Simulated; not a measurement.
## The 1T-GeSe2 bilayer (AA) under a gate

How does the 1T-GeSe2 bilayer (AA) take up charge from its gate?

Program: an electronic-structure code. Level of theory: plane-wave DFT, PBE-D3(BJ), built-in PAW. Results are calculated unless marked as measured.

Most raw output is cut from this account.

## (1) The structure

The cell holds 6 atoms: 4 Se and 2 Ge. Its edges and angles: a = 3.289 Å, b = 3.289 Å, c = 47.592 Å, α = 90.0°, β = 90.0°, γ = 120.0°. Regions: layer 1: 1T-GeSe2, 3 atoms (2 Se and 1 Ge); layer 2: 1T-GeSe2, 3 atoms (2 Se and 1 Ge). Vacuum lies along c.

As a file:

```cif
data_structure
_symmetry_space_group_name_H-M 'P 1'
_symmetry_Int_Tables_number 1
_cell_length_a 3.2887
_cell_length_b 3.2887
_cell_length_c 47.5919
_cell_angle_alpha 90.000
_cell_angle_beta 90.000
_cell_angle_gamma 120.000
_cell_volume 445.78
loop_
_atom_site_label
_atom_site_type_symbol
_atom_site_fract_x
_atom_site_fract_y
_atom_site_fract_z
_atom_site_occupancy
Se1 Se 0.66667 0.33333 0.41289 1
Ge2 Ge 0.00000 0.00000 0.44016 1
Se3 Se 0.33333 0.66667 0.46743 1
Se4 Se 0.66667 0.33333 0.53257 1
Ge5 Ge 0.00000 0.00000 0.55984 1
Se6 Se 0.33333 0.66667 0.58711 1
```

## (2) Relaxation

The starting cell is a guess, so the in-plane lattice and the atoms are relaxed first, with the slab cut off from its images along the normal.

The input, input.yaml:

```yaml
crystal:
  lattice:
    - [3.28874, 0.0, 0.0]
    - [-1.64437, 2.8481323864, 0.0]
    - [0.0, 0.0, 47.5918855746]
  atoms:
    - { symbol: Se, position: [0.6666666667, 0.3333333333, 0.4128855111] }
    - { symbol: Ge, position: [0.0, 0.0, 0.440158467] }
    - { symbol: Se, position: [0.3333333333, 0.6666666667, 0.4674314228] }
    - { symbol: Se, position: [0.6666666667, 0.3333333333, 0.5325685772] }
    - { symbol: Ge, position: [0.0, 0.0, 0.559841533] }
    - { symbol: Se, position: [0.3333333333, 0.6666666667, 0.5871144889] }
  periodic: [true, true, false]
kpoints:
  mp_grid: { grid: [12, 12, 1] }
hamiltonian:
  xc: pbe
  dispersion: d3bj
scf:
  occupations: { method: fermi_dirac, width: 0.05 }
  convergence: { dr2_threshold: 1.0e-09 }
relax:
  f_tol: 0.004
  max_steps: 90
  cell: {}
output:
  write_potential: true
  write_density: true
  volumetric_format: npy
```

Command:

```
> dft run input.yaml --threads 4 --pin off --max-ram 12288MiB --backend cpu --events-out ev --progress --plain --runs-dir out
```

The job ended after 78 s (4 threads of Arm Neoverse V2, shared host; peak memory 1.3 GiB).

Step by step:

| step | energy less that of the first step (eV) | largest force component (eV/Å) | volume (Å³) |
| --- | --- | --- | --- |
| 1 | 0.0000 | 5.5445 | 445.78 |
| 2 | -3.2207 | 1.2614 | 463.12 |
| 3 | -4.0450 | 0.6471 | 507.58 |
| 4 | -4.1703 | 0.1604 | 529.33 |
| 5 | -4.1829 | 0.0272 | 531.83 |
| 6 | -4.1854 | 0.0111 | 530.81 |
| 7 | -4.1864 | 0.0036 | 530.69 |
| 8 | -4.1864 | 0.0010 | 530.92 |
| 9* | -4.1943 | 0.0005 | 530.92 |
| 10 | -4.1944 | 0.0128 | 532.13 |
| 11 | -4.1944 | 0.0002 | 532.01 |
| 12* | -4.1945 | 0.0001 | 532.01 |

Relaxation steps marked * repeat the geometry before them on a plane-wave basis chosen anew for their cell, so energy and pressure can jump there.

The run keeps the 12 symmetry operations that it works with, so distortions that break them were not tested.

| cell as run | before | after | change |
| --- | --- | --- | --- |
| a (Å) | 3.289 | 3.593 | +9.2 % |
| b (Å) | 3.289 | 3.593 | +9.2 % |

The atoms that moved most (Å, along periodic axes as changes of fractional coordinates times the final cell, across vacuum about the mean position):

| atom | dx | dy | dz | length |
| --- | --- | --- | --- | --- |
| Se1 | 0.000 | 0.000 | -0.348 | 0.348 |
| Se6 | 0.000 | 0.000 | 0.348 | 0.348 |
| Ge2 | 0.000 | 0.000 | -0.127 | 0.127 |
| Ge5 | 0.000 | 0.000 | 0.127 | 0.127 |
| Se3 | 0.000 | 0.000 | 0.096 | 0.096 |
| Se4 | 0.000 | 0.000 | -0.096 | 0.096 |

Final coordinates:

```xyz
6
Lattice="3.5928 0.0000 0.0000 -1.7964 3.1114 0.0000 0.0000 0.0000 47.5919" Properties=species:S:1:pos:R:3
Se    1.7964    1.0371   19.3024
Ge    0.0000    0.0000   20.8210
Se    0.0000    2.0743   22.3416
Se    1.7964    1.0371   25.2502
Ge    0.0000    0.0000   26.7709
Se    0.0000    2.0743   28.2895
```

This step gave:

| Property | Result |
| --- | --- |
| energy at zero smearing | -30468.8133 eV |

The lattice constant a goes from 3.289 to 3.593 Å.

## (3) Gated layer, added electrons 0, start network

The slab is cut off from its images along the normal. A charged sheet stands for each gate, the layer takes the opposite charge, and a barrier ahead of the sheet keeps electrons from leaking to it. The uncharged case sets the zero; a dense mesh is needed because few carriers fill a small part of the zone.

The cell differs from the one that the last finished run ended in (c 47.592 → 47.287 Å).

The input, input.yaml:

```yaml
crystal:
  lattice:
    - [3.592771245, 0.0, 0.0]
    - [-1.7963856225, 3.1114311682, 0.0]
    - [0.0, 0.0, 47.2870926967]
  atoms:
    - { symbol: Se, position: [0.6666666667, 0.3333333333, 0.404973089] }
    - { symbol: Ge, position: [0.0, 0.0, 0.437087146] }
    - { symbol: Se, position: [0.3333333333, 0.6666666667, 0.4692454142] }
    - { symbol: Se, position: [0.6666666667, 0.3333333333, 0.5307545858] }
    - { symbol: Ge, position: [0.0, 0.0, 0.562912854] }
    - { symbol: Se, position: [0.3333333333, 0.6666666667, 0.595026911] }
  periodic: [true, true, false]
  symmetry: { detect: true }
kpoints:
  mp_grid: { grid: [36, 36, 1] }
  band_path:
    path: [[0, 0, 0], [0.5, 0, 0], [0.33333333, 0.33333333, 0], [0, 0, 0]]
    npoints: 16
hamiltonian:
  xc: pbe
  dispersion: d3bj
scf:
  occupations: { method: fermi_dirac, width: 0.05 }
  convergence: { dr2_threshold: 1.0e-10 }
output:
  forces: true
  eigenvalues: true
  dos: { projected: true, e_range: [-3, 3], de: 0.01 }
  write_potential: true
  write_density: true
  volumetric_format: npy
  elf: true
external_charges:
  - { charge: 0, barrier: 10, axis: 3, height: 32.637, sigma: 0.25 }
```

It took 2.5 min on 4 threads; peak memory 2.7 GiB.

This step gave:

```
energy at zero smearing                                                             : -30468.8088 eV
potential beyond the upper barrier and gate, less the barrier, from the Fermi level : 5.542 eV
```

Running mean over a fixed 2.5 Å (it still follows the layers) of the planar mean; beyond a gate it holds the 10 eV model barrier. Electron's electrostatic potential energy less the Fermi level against z:

z (Å), electron's electrostatic potential energy less the Fermi level (eV) and a bar from the least value:
```
        4        5.5 ################
        5        5.5 ################
        6        5.5 ################
        7        5.5 ################
        8        5.5 ################
        9        5.5 ################
       10        5.5 ################
       11        5.5 ################
       12        5.5 ################
       13        5.5 ################
       14        5.5 ################
       15        5.5 ################
       16        5.5 ################
       17        5.1 ###############
       18        2.2 ###########
       19       -1.6 #####
       20       -5.0 
       21       -5.2 
       22       -3.2 ###
       23        0.4 ########
       24        0.8 #########
       25       -1.9 #####
       26       -5.0 
       27       -5.2 
       28       -2.9 ###
       29        1.2 #########
       30        4.5 ##############
       31        5.5 ################
       32        8.0 ###################
       33       12.0 #########################
       34       15.3 ##############################
       35       15.5 ##############################
       36       15.5 ##############################
       37       15.5 ##############################
       38       15.5 ##############################
       39       15.5 ##############################
       40       15.5 ##############################
       41       15.5 ##############################
       42       15.5 ##############################
       43       15.5 ##############################
```

The density of states has structure finer than the step of the table below, so its rows give means over 0.1 eV, whole bins alone (the curve runs from -3 to 2 eV). Peaks (eV: height): -2.28: 6.96, -1.58: 9.25, -1.51: 8.73, -1.12: 8.45, -1.06: 10.0, -0.85: 12.8, -0.74: 10.8.

Table of density of states by energy, zero at the Fermi level; means over each step:

| energy (eV) | density of states (states/eV a cell) |
| --- | --- |
| -2.9 | 3.86 |
| -2.8 | 4.88 |
| -2.7 | 5.53 |
| -2.6 | 3.51 |
| -2.5 | 2.89 |
| -2.4 | 2.67 |
| -2.3 | 3.27 |
| -2.2 | 2.45 |
| -2.1 | 3.12 |
| -2.0 | 3.75 |
| -1.9 | 3.65 |
| -1.8 | 2.90 |
| -1.7 | 2.85 |
| -1.6 | 6.34 |
| -1.5 | 7.81 |
| -1.4 | 4.40 |
| -1.3 | 2.40 |
| -1.2 | 2.21 |
| -1.1 | 7.25 |
| -1.0 | 4.88 |
| -0.9 | 7.16 |
| -0.8 | 10.1 |
| -0.7 | 7.13 |
| -0.6 | 3.96 |
| -0.5 | 3.71 |
| -0.4 | 3.86 |
| -0.3 | 3.75 |
| -0.2 | 3.30 |
| -0.1 | 2.89 |
| 0.0 | 1.56 |
| 0.1 | 0.517 |
| 0.2 | 0.542 |
| 0.3 | 1.13 |
| 0.4 | 1.29 |
| 0.5 | 1.34 |
| 0.6 | 1.42 |
| 0.7 | 1.85 |
| 0.8 | 2.51 |
| 0.9 | 3.13 |
| 1.0 | 2.48 |
| 1.1 | 2.19 |
| 1.2 | 2.15 |
| 1.3 | 2.29 |
| 1.4 | 3.32 |
| 1.5 | 2.29 |
| 1.6 | 2.04 |
| 1.7 | 1.89 |
| 1.8 | 1.79 |
| 1.9 | 1.83 |

Projected DOS per atom over height of the atomic layer and energy from the Fermi level. Layers: Se Ge Se Se Ge Se from below.

Ten even steps from '0' (0.04 states/eV) to '9' (2.03 states/eV), each cell a mean:
```
111111
111111
211112
111111
212212
111111
000000
000000
000000
303303
404404
506605
909909
506605
202202
816618
302203
413314
212212
212212
423324
323323
```
Columns: height of the atomic layer (Å) from 19.1 to 28.1 (not evenly spaced); rows upwards: energy from the Fermi level (eV) from -2.98 to 1.97.

The electronic bands at the labelled points (eV, zero at the Fermi level):

| point | band 43 | band 44 | band 45 | band 46 | band 47 | band 48 | band 49 | band 50 |
| --- | --- | --- | --- | --- | --- | --- | --- | --- |
| Γ | -0.21 | -0.21 | -0.11 | -0.11 | 0.99 | 1.83 | 3.21 | 3.31 |
| halfway | -1.66 | -0.70 | -0.31 | -0.10 | 1.02 | 1.42 | 3.95 | 4.36 |
| M | -1.62 | -1.08 | -0.70 | -0.44 | -0.22 | 0.26 | 3.78 | 4.12 |
| halfway | -1.57 | -1.56 | -1.11 | -0.87 | 0.91 | 0.95 | 4.56 | 4.70 |
| K | -1.71 | -1.71 | -0.95 | -0.95 | 0.69 | 1.41 | 4.58 | 4.58 |
| halfway | -1.44 | -1.34 | -0.92 | -0.38 | 1.67 | 1.76 | 4.26 | 4.27 |
| Γ | -0.21 | -0.21 | -0.11 | -0.11 | 0.99 | 1.83 | 3.21 | 3.31 |

Valence density in the ca plane at fractional y = 0.000, with atoms of Ge within 0.2 Å of it. It is the smooth field of the valence electrons, not physical close to the nuclei.

Values in units of 1e0 e/Å³, 5 rows by 16 columns, each cell a mean:
```
0.0 0.0 0.0 0.0 0.0 0.0 0.0 0.1 3.8 4.3 0.1 0.0 0.0 0.2 4.3 3.8
0.0 0.0 0.0 0.0 0.0 0.0 0.1 0.3 0.3 0.3 0.3 0.1 0.1 0.3 0.3 0.3
0.0 0.0 0.0 0.0 0.0 0.0 0.1 0.4 0.2 0.2 0.4 0.1 0.1 0.4 0.2 0.2
0.0 0.0 0.0 0.0 0.0 0.0 0.1 0.2 0.4 0.4 0.2 0.1 0.1 0.2 0.4 0.4
0.0 0.0 0.0 0.0 0.0 0.0 0.0 0.1 7.6 8.7 0.1 0.0 0.0 0.1 8.7 7.6
```
Columns run along c (16.0 Å, from fractional 0.25 to 0.59 of the cell), rows up along a (3.6 Å). Atoms in or near the plane, at fractional coordinates: Ge at (0.44, 0.00), Ge at (0.56, 0.00).

ELF in the ca plane at fractional y = 0.000, with atoms of Ge within 0.2 Å of it. It is the smooth field of the valence electrons, not physical close to the nuclei.

Values, 5 rows by 16 columns, each cell a mean:
```
0.00 0.00 0.00 0.00 0.00 0.01 0.07 0.23 0.26 0.25 0.24 0.05 0.05 0.24 0.25 0.26
0.00 0.00 0.00 0.00 0.00 0.09 0.45 0.60 0.41 0.40 0.59 0.30 0.30 0.59 0.40 0.41
0.00 0.00 0.00 0.00 0.01 0.16 0.64 0.70 0.36 0.34 0.69 0.41 0.41 0.69 0.34 0.36
0.00 0.00 0.00 0.00 0.00 0.06 0.32 0.50 0.40 0.40 0.50 0.22 0.22 0.50 0.40 0.40
0.00 0.00 0.00 0.00 0.00 0.01 0.03 0.18 0.20 0.20 0.19 0.03 0.03 0.19 0.20 0.20
```
Columns run along c (16.0 Å, from fractional 0.25 to 0.59 of the cell), rows up along a (3.6 Å). Atoms in or near the plane, at fractional coordinates: Ge at (0.44, 0.00), Ge at (0.56, 0.00).

Electrostatic potential energy in the ca plane at fractional y = 0.000, with atoms of Ge within 0.2 Å of it. With pseudopotentials it is smooth inside the atoms' cores, unlike the true potential.

Ten even steps from '0' (-40 eV) to '9' (0 eV), each cell a mean:
```
99999999999999999999984000168999999998610004
99999999999999999999987322588999999998852237
99999999999999999998888777888899999988887778
99999999999999999998778888887789999877888888
99999999999999999987778999887789999877889998
99999999999999999998888888888889999888888888
99999999999999999999988645788999999998875468
99999999999999999999985100378999999998730015
99999999999999999999983000168999999998610003
```
Columns run along c (16.0 Å, from fractional 0.25 to 0.59 of the cell; values clipped at the 3rd and 97th percentile), rows up along a (3.6 Å). Atoms in or near the plane, at fractional coordinates: Ge at (0.44, 0.00), Ge at (0.56, 0.00).

There is no gap.

## (4) Gated layer, added electrons 3×10¹³ per cm², start atoms

input.yaml, the sections that differ from step 3:

```yaml
total_charge: -0.033536
kpoints:
  mp_grid: { grid: [36, 36, 1] }
output:
  forces: true
  eigenvalues: true
  write_potential: true
  write_density: true
  volumetric_format: npy
external_charges:
  - { charge: 0, barrier: 10, axis: 3, height: 32.637, sigma: 0.25 }
  - { charge: 0.033536, axis: 3, height: 34.137, sigma: 0.5 }
# crystal, hamiltonian, scf: as in step 3
```

The job ended after 2.3 min (4 threads; peak memory 2.6 GiB; 9.1 min of CPU time).

This step gave:

```
energy at zero smearing                                                             : -30468.9532 eV
potential beyond the upper barrier and gate, less the barrier, from the Fermi level : 2.881 eV
```

Force by atom:

| atom | x (eV/Å) | y (eV/Å) | z (eV/Å) | size |
| --- | --- | --- | --- | --- |
| Se1 | 0.0000 | 0.0000 | 0.0122 | 0.0122 |
| Ge2 | 0.0000 | 0.0000 | 0.0002 | 0.0002 |
| Se3 | 0.0000 | 0.0000 | -0.0115 | 0.0115 |
| Se4 | 0.0000 | 0.0000 | 0.0690 | 0.0690 |
| Ge5 | 0.0000 | 0.0000 | -0.0730 | 0.0730 |
| Se6 | 0.0000 | 0.0000 | 0.0115 | 0.0115 |

Against the uncharged case this takes +2.66 V.

## (5) Gated layer, added electrons -3×10¹³ per cm², start atoms

Edit input.yaml of step 4 so:

```diff
@@ -14,3 +14,3 @@
   symmetry: { detect: true }
-total_charge: -0.033536
+total_charge: 0.033536
 kpoints:
@@ -31,2 +31,2 @@
   - { charge: 0, barrier: 10, axis: 3, height: 32.637, sigma: 0.25 }
-  - { charge: 0.033536, axis: 3, height: 34.137, sigma: 0.5 }
+  - { charge: -0.033536, axis: 3, height: 34.137, sigma: 0.5 }
```

The job ended after 2.7 min (4 threads; peak memory 2.6 GiB).

Against the uncharged case this takes -2.69 V.

## (6) Gated layer, added electrons 8×10¹³ per cm², start atoms

Edit input.yaml of step 5 so:

```diff
@@ -14,3 +14,3 @@
   symmetry: { detect: true }
-total_charge: 0.033536
+total_charge: -0.089429
 kpoints:
@@ -31,2 +31,2 @@
   - { charge: 0, barrier: 10, axis: 3, height: 32.637, sigma: 0.25 }
-  - { charge: -0.033536, axis: 3, height: 34.137, sigma: 0.5 }
+  - { charge: 0.089429, axis: 3, height: 34.137, sigma: 0.5 }
```

Elapsed: 2.5 min, on 4 threads; peak memory 2.6 GiB.

Against the uncharged case this takes +6.99 V.

## (7) Gated layer, added electrons -8×10¹³ per cm², start atoms

Edit input.yaml of step 6 so:

```diff
@@ -14,3 +14,3 @@
   symmetry: { detect: true }
-total_charge: -0.089429
+total_charge: 0.089429
 kpoints:
@@ -31,2 +31,2 @@
   - { charge: 0, barrier: 10, axis: 3, height: 32.637, sigma: 0.25 }
-  - { charge: 0.089429, axis: 3, height: 34.137, sigma: 0.5 }
+  - { charge: -0.089429, axis: 3, height: 34.137, sigma: 0.5 }
```

It took 2.9 min on 4 threads; peak memory 2.6 GiB.

Against the uncharged case this takes -7.24 V.

## (8) Gated layer, added electrons 15×10¹³ per cm²

input.yaml, the sections that differ from step 7:

```yaml
total_charge: -0.16768
kpoints:
  mp_grid: { grid: [36, 36, 1] }
  band_path:
    path: [[0, 0, 0], [0.5, 0, 0], [0.33333333, 0.33333333, 0], [0, 0, 0]]
    npoints: 16
output:
  forces: true
  eigenvalues: true
  dos: { projected: true, e_range: [-3, 3], de: 0.01 }
  write_potential: true
  write_density: true
  volumetric_format: npy
  elf: true
external_charges:
  - { charge: 0, barrier: 10, axis: 3, height: 32.637, sigma: 0.25 }
  - { charge: 0.16768, axis: 3, height: 34.137, sigma: 0.5 }
# crystal, hamiltonian, scf: as in step 7
```

The job ended after 5.7 min (4 threads; peak memory 2.6 GiB; 23 min of CPU time).

Against the uncharged case this takes +12.48 V.

(Part 1 of 2 ends here.)

[Logs are printed without paths, hosts, clocks, repeated set-up lines and the standing remarks that a program may print on its own settings, such as how far it seeks lower states.]

[Hosts, paths, dates, database ids (printed as entryN), source tags and the programs' standing remarks are cut or masked in the printed files.]

[Maps of the electrostatic potential energy from the program leave out the sawtooth potential of an applied field or a dipole correction, so their vacuum need not be flat; planar profiles and work functions include it.]
